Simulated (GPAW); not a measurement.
# Does Al3Fe5 (bcc Fe10Al6) carry moments in GPAW?

Aim: find out whether Al3Fe5 (bcc Fe10Al6) carries moments when they start parallel, and what they gain.

Main program and level: GPAW 26.7.0; PBE; plane waves with GPAW's PAW setups, scalar-relativistic.

**1. The structure**

It takes space group Im-3m (No. 229, cubic). The conventional cell has a = 6.012 Å, b = 6.012 Å, c = 6.012 Å, α = 90.00°, β = 90.00°, γ = 90.00°. Nearest to Al lie 8 Fe at 2.60 Å. Nearest to Fe lie 6 Al at 2.60 Å and 2 Fe at 2.60 Å. Fe has 8 Fe at 2.60 Å nearest. ordered model alloy on an ideal lattice, lattice constant by linear interpolation, atoms not relaxed. Farther neighbours are not listed.

The cell is a made-up one and need not be a known phase.

**2. Start 1: ferro ++++++++++**

The parallel start comes first: it fits the smallest cell, keeps the most symmetry and shows whether parallel moments form.

order1.py reads:

```python
import json
import numpy as np
from ase import Atoms
from ase.parallel import paropen, parprint
from gpaw import GPAW

atoms = Atoms(['Al', 'Fe', 'Al', 'Fe', 'Al', 'Fe', 'Fe', 'Fe', 'Fe', 'Fe', 'Al', 'Fe', 'Al', 'Fe', 'Al', 'Fe'],
    cell=[[6.0125, 0.0, 0.0],
         [0.0, 6.0125, 0.0],
         [0.0, 0.0, 6.0125]],
    scaled_positions=[[0.0, 0.0, 0.0],
         [0.25, 0.25, 0.25],
         [0.0, 0.0, 0.5],
         [0.25, 0.25, 0.75],
         [0.0, 0.5, 0.0],
         [0.25, 0.75, 0.25],
         [0.0, 0.5, 0.5],
         [0.25, 0.75, 0.75],
         [0.5, 0.0, 0.0],
         [0.75, 0.25, 0.25],
         [0.5, 0.0, 0.5],
         [0.75, 0.25, 0.75],
         [0.5, 0.5, 0.0],
         [0.75, 0.75, 0.25],
         [0.5, 0.5, 0.5],
         [0.75, 0.75, 0.75]],
    pbc=True,
    magmoms=[0.0, 2.4, 0.0, 2.4, 0.0, 2.4, 2.4, 2.4, 2.4, 2.4, 0.0, 2.4, 0.0, 2.4, 0.0, 2.4])
atoms.calc = GPAW(mode={'name': 'pw', 'ecut': 450},
    xc='PBE',
    kpts={'size': (7, 7, 7), 'gamma': True},
    occupations={'name': 'fermi-dirac', 'width': 0.05},
    convergence={'density': 1e-05, 'energy': 1e-05},
    maxiter=200,
    mixer={'name': 'pulay', 'beta': 0.04, 'nmaxold': 8, 'weight': 100},
    symmetry={'tolerance': 1e-4},
    txt='order1.txt')
e = atoms.get_potential_energy(force_consistent=True)
res = {'free_energy': e, 'energy_sigma0': atoms.get_potential_energy(), 'fermi_energy': atoms.calc.get_fermi_level()}
res['moments'] = atoms.get_magnetic_moments().tolist()
res['total'] = atoms.get_magnetic_moment()
parprint('site moments (muB):', np.round(res['moments'], 3))
parprint(f"total moment: {res['total']:.3f} muB")
parprint(f'free energy: {e:.6f} eV')
atoms.calc.write('order1.gpw')
with paropen('results.json', 'w') as f:
    json.dump(res, f)
```

Started as:

```
> OMP_NUM_THREADS=1 mpirun -n 4 gpaw python order1.py > order1.log
```

Numbers of over 12 decimals in the logs are rounded to 6 here.

The log of the run:

```text
site moments (muB): [-0.078  2.081 -0.078  2.081 -0.078  2.081  2.475  2.081  2.475  2.081
 -0.078  2.081 -0.078  2.081 -0.078  2.081]
total moment: 20.736 muB
free energy: -114.685107 eV

--- order1.txt ---
Input parameters:
  mode=PW(ecut=450),
  convergence={'density': 1e-05, 'energy': 1e-05},
  kpts=MonkhorstPack(size=(7, 7, 7), gamma=True),
  maxiter=200,
  mixer=Pulay(name='pulay', nmaxold=8, beta=0.04, weight=100, sigma=0.015, g_ss=None),
  occupations=Occupations(name='fermi-dirac', width=0.05),
  symmetry=Symmetry(tolerance=0.0001),
  xc=XC(name='PBE')

Diagonalizing LCAO Hamiltonian
Converting LCAO to pw mode
     .--------------.
    /|              |
   / |              |
  /  |  Fe     Fe   |
 *   |              |
 | Fe|Fe   AlFe     |
 |   |  Fe     Fe   |
 Al  .---Al---------.
 |  / Fe     Fe    /
 | /l      Al     /
 |/              /
 Al------Fe-----*

Atoms  # Å, Bohr magnetons
|    | symbol |        x |        y |        z |    initial magnetic moments |
|----|--------|----------|----------|----------|-----------------------------|
|  0 |     Al | 0.000000 | 0.000000 | 0.000000 | ( 0.0000,  0.0000,  0.0000) |
|  1 |     Fe | 1.503125 | 1.503125 | 1.503125 | ( 0.0000,  0.0000,  2.4000) |
|  2 |     Al | 0.000000 | 0.000000 | 3.006250 | ( 0.0000,  0.0000,  0.0000) |
|  3 |     Fe | 1.503125 | 1.503125 | 4.509375 | ( 0.0000,  0.0000,  2.4000) |
|  4 |     Al | 0.000000 | 3.006250 | 0.000000 | ( 0.0000,  0.0000,  0.0000) |
|  5 |     Fe | 1.503125 | 4.509375 | 1.503125 | ( 0.0000,  0.0000,  2.4000) |
|  6 |     Fe | 0.000000 | 3.006250 | 3.006250 | ( 0.0000,  0.0000,  2.4000) |
|  7 |     Fe | 1.503125 | 4.509375 | 4.509375 | ( 0.0000,  0.0000,  2.4000) |
|  8 |     Fe | 3.006250 | 0.000000 | 0.000000 | ( 0.0000,  0.0000,  2.4000) |
|  9 |     Fe | 4.509375 | 1.503125 | 1.503125 | ( 0.0000,  0.0000,  2.4000) |
| 10 |     Al | 3.006250 | 0.000000 | 3.006250 | ( 0.0000,  0.0000,  0.0000) |
| 11 |     Fe | 4.509375 | 1.503125 | 4.509375 | ( 0.0000,  0.0000,  2.4000) |
| 12 |     Al | 3.006250 | 3.006250 | 0.000000 | ( 0.0000,  0.0000,  0.0000) |
| 13 |     Fe | 4.509375 | 4.509375 | 1.503125 | ( 0.0000,  0.0000,  2.4000) |
| 14 |     Al | 3.006250 | 3.006250 | 3.006250 | ( 0.0000,  0.0000,  0.0000) |
| 15 |     Fe | 4.509375 | 4.509375 | 4.509375 | ( 0.0000,  0.0000,  2.4000) |

Unit cell  # Å
| periodic |        x |        y |        z |  lengths |    angles |
|----------|----------|----------|----------|----------|-----------|
|      yes | 6.012500 | 0.000000 | 0.000000 | 6.012500 | 90.000000 |
|      yes | 0.000000 | 6.012500 | 0.000000 | 6.012500 | 90.000000 |
|      yes | 0.000000 | 0.000000 | 6.012500 | 6.012500 | 90.000000 |

Number of symmetries: 16

BZ-sampling:
  Number of BZ points: 343
  Number of IBZ points: 40

  Monkhorst-Pack size: [7, 7, 7]
  Monkhorst-Pack shift: [0, 0, 0]

K-points  # in reciprocal-cell coordinates
|     |                                coordinates |     weight |
|-----|--------------------------------------------|------------|
|   0 | (  0.00000000,   0.00000000,   0.00000000) | 0.00291545 |
|   1 | (  0.00000000,   0.14285714,   0.00000000) | 0.01166181 |
|   2 | (  0.00000000,   0.14285714,   0.14285714) | 0.01166181 |
|   3 | (  0.00000000,   0.28571429,   0.00000000) | 0.01166181 |
|   4 | (  0.00000000,   0.28571429,   0.14285714) | 0.02332362 |
|   5 | (  0.00000000,   0.28571429,   0.28571429) | 0.01166181 |
|   6 | (  0.00000000,   0.42857143,   0.00000000) | 0.01166181 |
|   7 | (  0.00000000,   0.42857143,   0.14285714) | 0.02332362 |
|   8 | (  0.00000000,   0.42857143,   0.28571429) | 0.02332362 |
|   9 | (  0.00000000,   0.42857143,   0.42857143) | 0.01166181 |
| ... |                                            |            |
|  39 | (  0.42857143,   0.42857143,   0.42857143) | 0.02332362 |

Plane wave coefficients: 4736
Cutoff: 450.000000 eV

Spin-components: 2 (collinear spins)
Bands:           78
Projectors:      90
Spin-degeneracy: 1
Datatype:        complex128

Parallelization:
  kpt:    4
  domain: 1
  band:   1

Density:
  Valence electrons: 98.0
  Components: 2
  Grid points: [30 30 30]
  Charge: 0.0  # |e|

Potential:
  Grid points: [30 30 30]

species:
  Al:
    name:    Aluminium
    Z:       13.0
    valence: 3
    core:    10
    charge:  0.0  # [|e|]
    compensation charges:
      type: gauss
      rc: 0.34  # [Å]
      lmax: 2
    cutoffs:
      filter: 1.91  # [Å]
      core: 2.36  # [Å]
    projectors
    | kind |    occ | energy [eV] | rcut [Å] |
    |------|--------|-------------|----------|
    |   3s |  2.000 |      -7.753 |    1.085 |
    |   3p |  1.000 |      -2.712 |    1.085 |
    |    s |        |      19.459 |    1.085 |
    |    p |        |      24.499 |    1.085 |
    |    d |        |       0.000 |    1.085 |

    Using partial waves for Al as LCAO basis

  Fe:
    name:    Iron
    Z:       26.0
    valence: 8
    core:    18
    charge:  0.0  # [|e|]
    compensation charges:
      type: gauss
      rc: 0.33  # [Å]
      lmax: 2
    cutoffs:
      filter: 2.06  # [Å]
      core: 2.67  # [Å]
    projectors
    | kind |    occ | energy [eV] | rcut [Å] |
    |------|--------|-------------|----------|
    |   4s |  2.000 |      -5.291 |    1.164 |
    |   4p |  0.000 |      -1.326 |    1.058 |
    |   3d |  6.000 |      -7.505 |    1.058 |
    |    s |        |      21.920 |    1.164 |
    |    p |        |      25.885 |    1.058 |
    |    d |        |      19.706 |    1.058 |

    Using partial waves for Fe as LCAO basis

Reference energy: -385815.085589  # eV

eigensolver:
  PPCG
  Converge bands: occupied
  niter=2

density mixing:
  Pulay-Mixer
  Linear mixing parameters: 0.04
  Old densities: 8
  Fourier metric: weight=100, sigma=0.015

occupation numbers:
  Fermi-Dirac:
    width: 0.0500  # eV

poisson solver:
  ecut: 3600.000000  # eV

xc functional:
  name: PBE with 2 nearest neighbor stencil

convergence criteria:
- Maximum integral of absolute [dens]ity change: 1e-05 electrons / valence electron
- Maximum [total energy] change in last 3 cyles: 1e-05 eV / valence electron
- Maximum integral of absolute [eigenst]ate change: 4e-08 eV^2 / valence electron
maximum number of iterations: 200

SCF iterations
|iter     |      energy | eigst |  dens |  magmom |
|---------|-------------|-------|-------|---------|
|iter:   1|       0s | -113.735592 | +0.46 |       | +24.0734|
|iter:   2|      16s | -113.983802 | -1.05 | -1.01 | +23.9407|
|iter:   3|      31s | -113.969876 | -1.99 | -1.10 | +23.7453|
|iter:   4|      47s | -114.177628 | -1.51 | -1.13 | +22.7009|
|iter:   5|      62s | -114.214130 | -2.16 | -1.30 | +22.5594|
|iter:   6|      78s | -114.404946 | -2.42 | -1.35 | +21.9745|
|iter:   7|      94s | -114.429061 | -3.25 | -1.48 | +21.9436|
|iter:   8|     109s | -114.798850 | -2.18 | -1.47 | +21.5089|
|iter:   9|     125s | -114.668049 | -1.37 | -1.39 | +20.8522|
|iter:  10|     141s | -114.590928 | -2.22 | -1.72 | +20.8710|
[... 12 iterations left out ...]
|iter:  23|     327s | -114.604312c| -8.45c| -4.16 | +20.7338|
|iter:  24|     339s | -114.604309c| -7.50c| -4.18 | +20.7345|
|iter:  25|     346s | -114.604309c| -7.95c| -4.43 | +20.7349|
|iter:  26|     354s | -114.604310c| -8.07c| -4.51 | +20.7351|
|iter:  27|     361s | -114.604310c| -7.87c| -4.61 | +20.7355|
|iter:  28|     369s | -114.604312c| -7.79c| -4.75 | +20.7356|
|iter:  29|     376s | -114.604312c| -8.43c| -4.97 | +20.7356|
|iter:  30|     384s | -114.604314c| -8.06c| -5.00 | +20.7356|
|iter:  31|     391s | -114.604314c| -8.31c| -4.97 | +20.7356|
|iter:  32|     399s | -114.604314c| -9.19c| -5.04c| +20.7356|

Converged in 32 steps
Energy contributions relative to reference atoms: (reference = -385815.085589)

Energy contributions:
  Kinetic:          60.950248
  Coulomb:         -43.827240
  Zero:              1.328004
  External:          0.000000
  Xc:             -132.974532
  Entropy:          -0.161586
  Spinorbit:         0.000000
  ----------------------------
  Free energy:    -114.685107
  Extrapolated:   -114.604314

dipole moment: (-45.537194, -45.537194, -45.537194)  # |e|*Ang

Total magnetic moment: (0.000000, 0.000000, 20.735604)

Local magnetic moments
|        x |        y |         z |
|----------|----------|-----------|
| 0.000000 | 0.000000 | -0.077654 |  # Al   0
| 0.000000 | 0.000000 |  2.081018 |  # Fe   1
| 0.000000 | 0.000000 | -0.077654 |  # Al   2
| 0.000000 | 0.000000 |  2.081018 |  # Fe   3
| 0.000000 | 0.000000 | -0.077654 |  # Al   4
| 0.000000 | 0.000000 |  2.081018 |  # Fe   5
| 0.000000 | 0.000000 |  2.475002 |  # Fe   6
| 0.000000 | 0.000000 |  2.081018 |  # Fe   7
| 0.000000 | 0.000000 |  2.475002 |  # Fe   8
| 0.000000 | 0.000000 |  2.081018 |  # Fe   9
| 0.000000 | 0.000000 | -0.077654 |  # Al  10
| 0.000000 | 0.000000 |  2.081018 |  # Fe  11
| 0.000000 | 0.000000 | -0.077654 |  # Al  12
| 0.000000 | 0.000000 |  2.081018 |  # Fe  13
| 0.000000 | 0.000000 | -0.077654 |  # Al  14
| 0.000000 | 0.000000 |  2.081018 |  # Fe  15

Fermi level: 8.308
Eigenvalues  # (at kpt = [0.000, 0.000, 0.000])
| band index |      eig [eV] | occ [0-1] |      eig [eV] | occ [0-1] |
|------------|---------------|-----------|---------------|-----------|
|          0 |        -1.337 |     1.000 |        -1.366 |     1.000 |
|        ... |               |           |               |           |
|         45 |         6.817 |     1.000 |         8.962 |     0.000 |
|         46 |         6.862 |     1.000 |         9.041 |     0.000 |
|         47 |         6.862 |     1.000 |         9.041 |     0.000 |
|         48 |         7.023 |     1.000 |         9.082 |     0.000 |
|         49 |         7.023 |     1.000 |         9.082 |     0.000 |
|         50 |         7.023 |     1.000 |         9.583 |     0.000 |
|         51 |         7.133 |     1.000 |         9.583 |     0.000 |
|         52 |         7.374 |     1.000 |         9.583 |     0.000 |
|         53 |         7.374 |     1.000 |         9.639 |     0.000 |
|         54 |         7.374 |     1.000 |         9.639 |     0.000 |
|         55 |         7.406 |     1.000 |         9.787 |     0.000 |
|         56 |         7.406 |     1.000 |         9.787 |     0.000 |
|         57 |         7.783 |     1.000 |         9.865 |     0.000 |
|         58 |         7.783 |     1.000 |         9.865 |     0.000 |
|         59 |         7.783 |     1.000 |         9.865 |     0.000 |
|        ... |               |           |               |           |
|         77 |        14.227 |     0.000 |        14.264 |     0.000 |

No gap
No difference between direct/indirect transitions
```

Run time: 7.1 min. Hardware: 4 MPI ranks of Arm Neoverse V1, shared host; peak memory 1.5 GiB.

Spin moment in the augmentation sphere by atom:

```
atom  spin moment in the augmentation sphere (μB)
 Al1                                        -0.08
 Fe2                                         2.08
 Al3                                        -0.08
 Fe4                                         2.08
 Al5                                        -0.08
 Fe6                                         2.08
 Fe7                                         2.48
 Fe8                                         2.08
 Fe9                                         2.48
Fe10                                         2.08
Al11                                        -0.08
Fe12                                         2.08
Al13                                        -0.08
Fe14                                         2.08
Al15                                        -0.08
Fe16                                         2.08
```

This step gave:

```yaml
magnetization: 20.74 μB
final_state: ferromagnetic
```

After 32 cycles the largest moment stands at 2.48 μB.

[end of part 1 of 2]

[Logs and program files are shortened in this print: banners, set-up blocks, solver, clock and traceback lines can be left out without a mark of their own.]

[Logs are printed without paths, hosts, clocks, repeated set-up lines and the standing remarks that a program may print on its own settings, such as how far it seeks lower states.]

[Hosts, paths, dates, database ids (printed as entryN), source tags and the programs' standing remarks are cut or masked in the printed files.]

[Where a cell is said to come from a database of computed structures, the database is the Materials Project.]
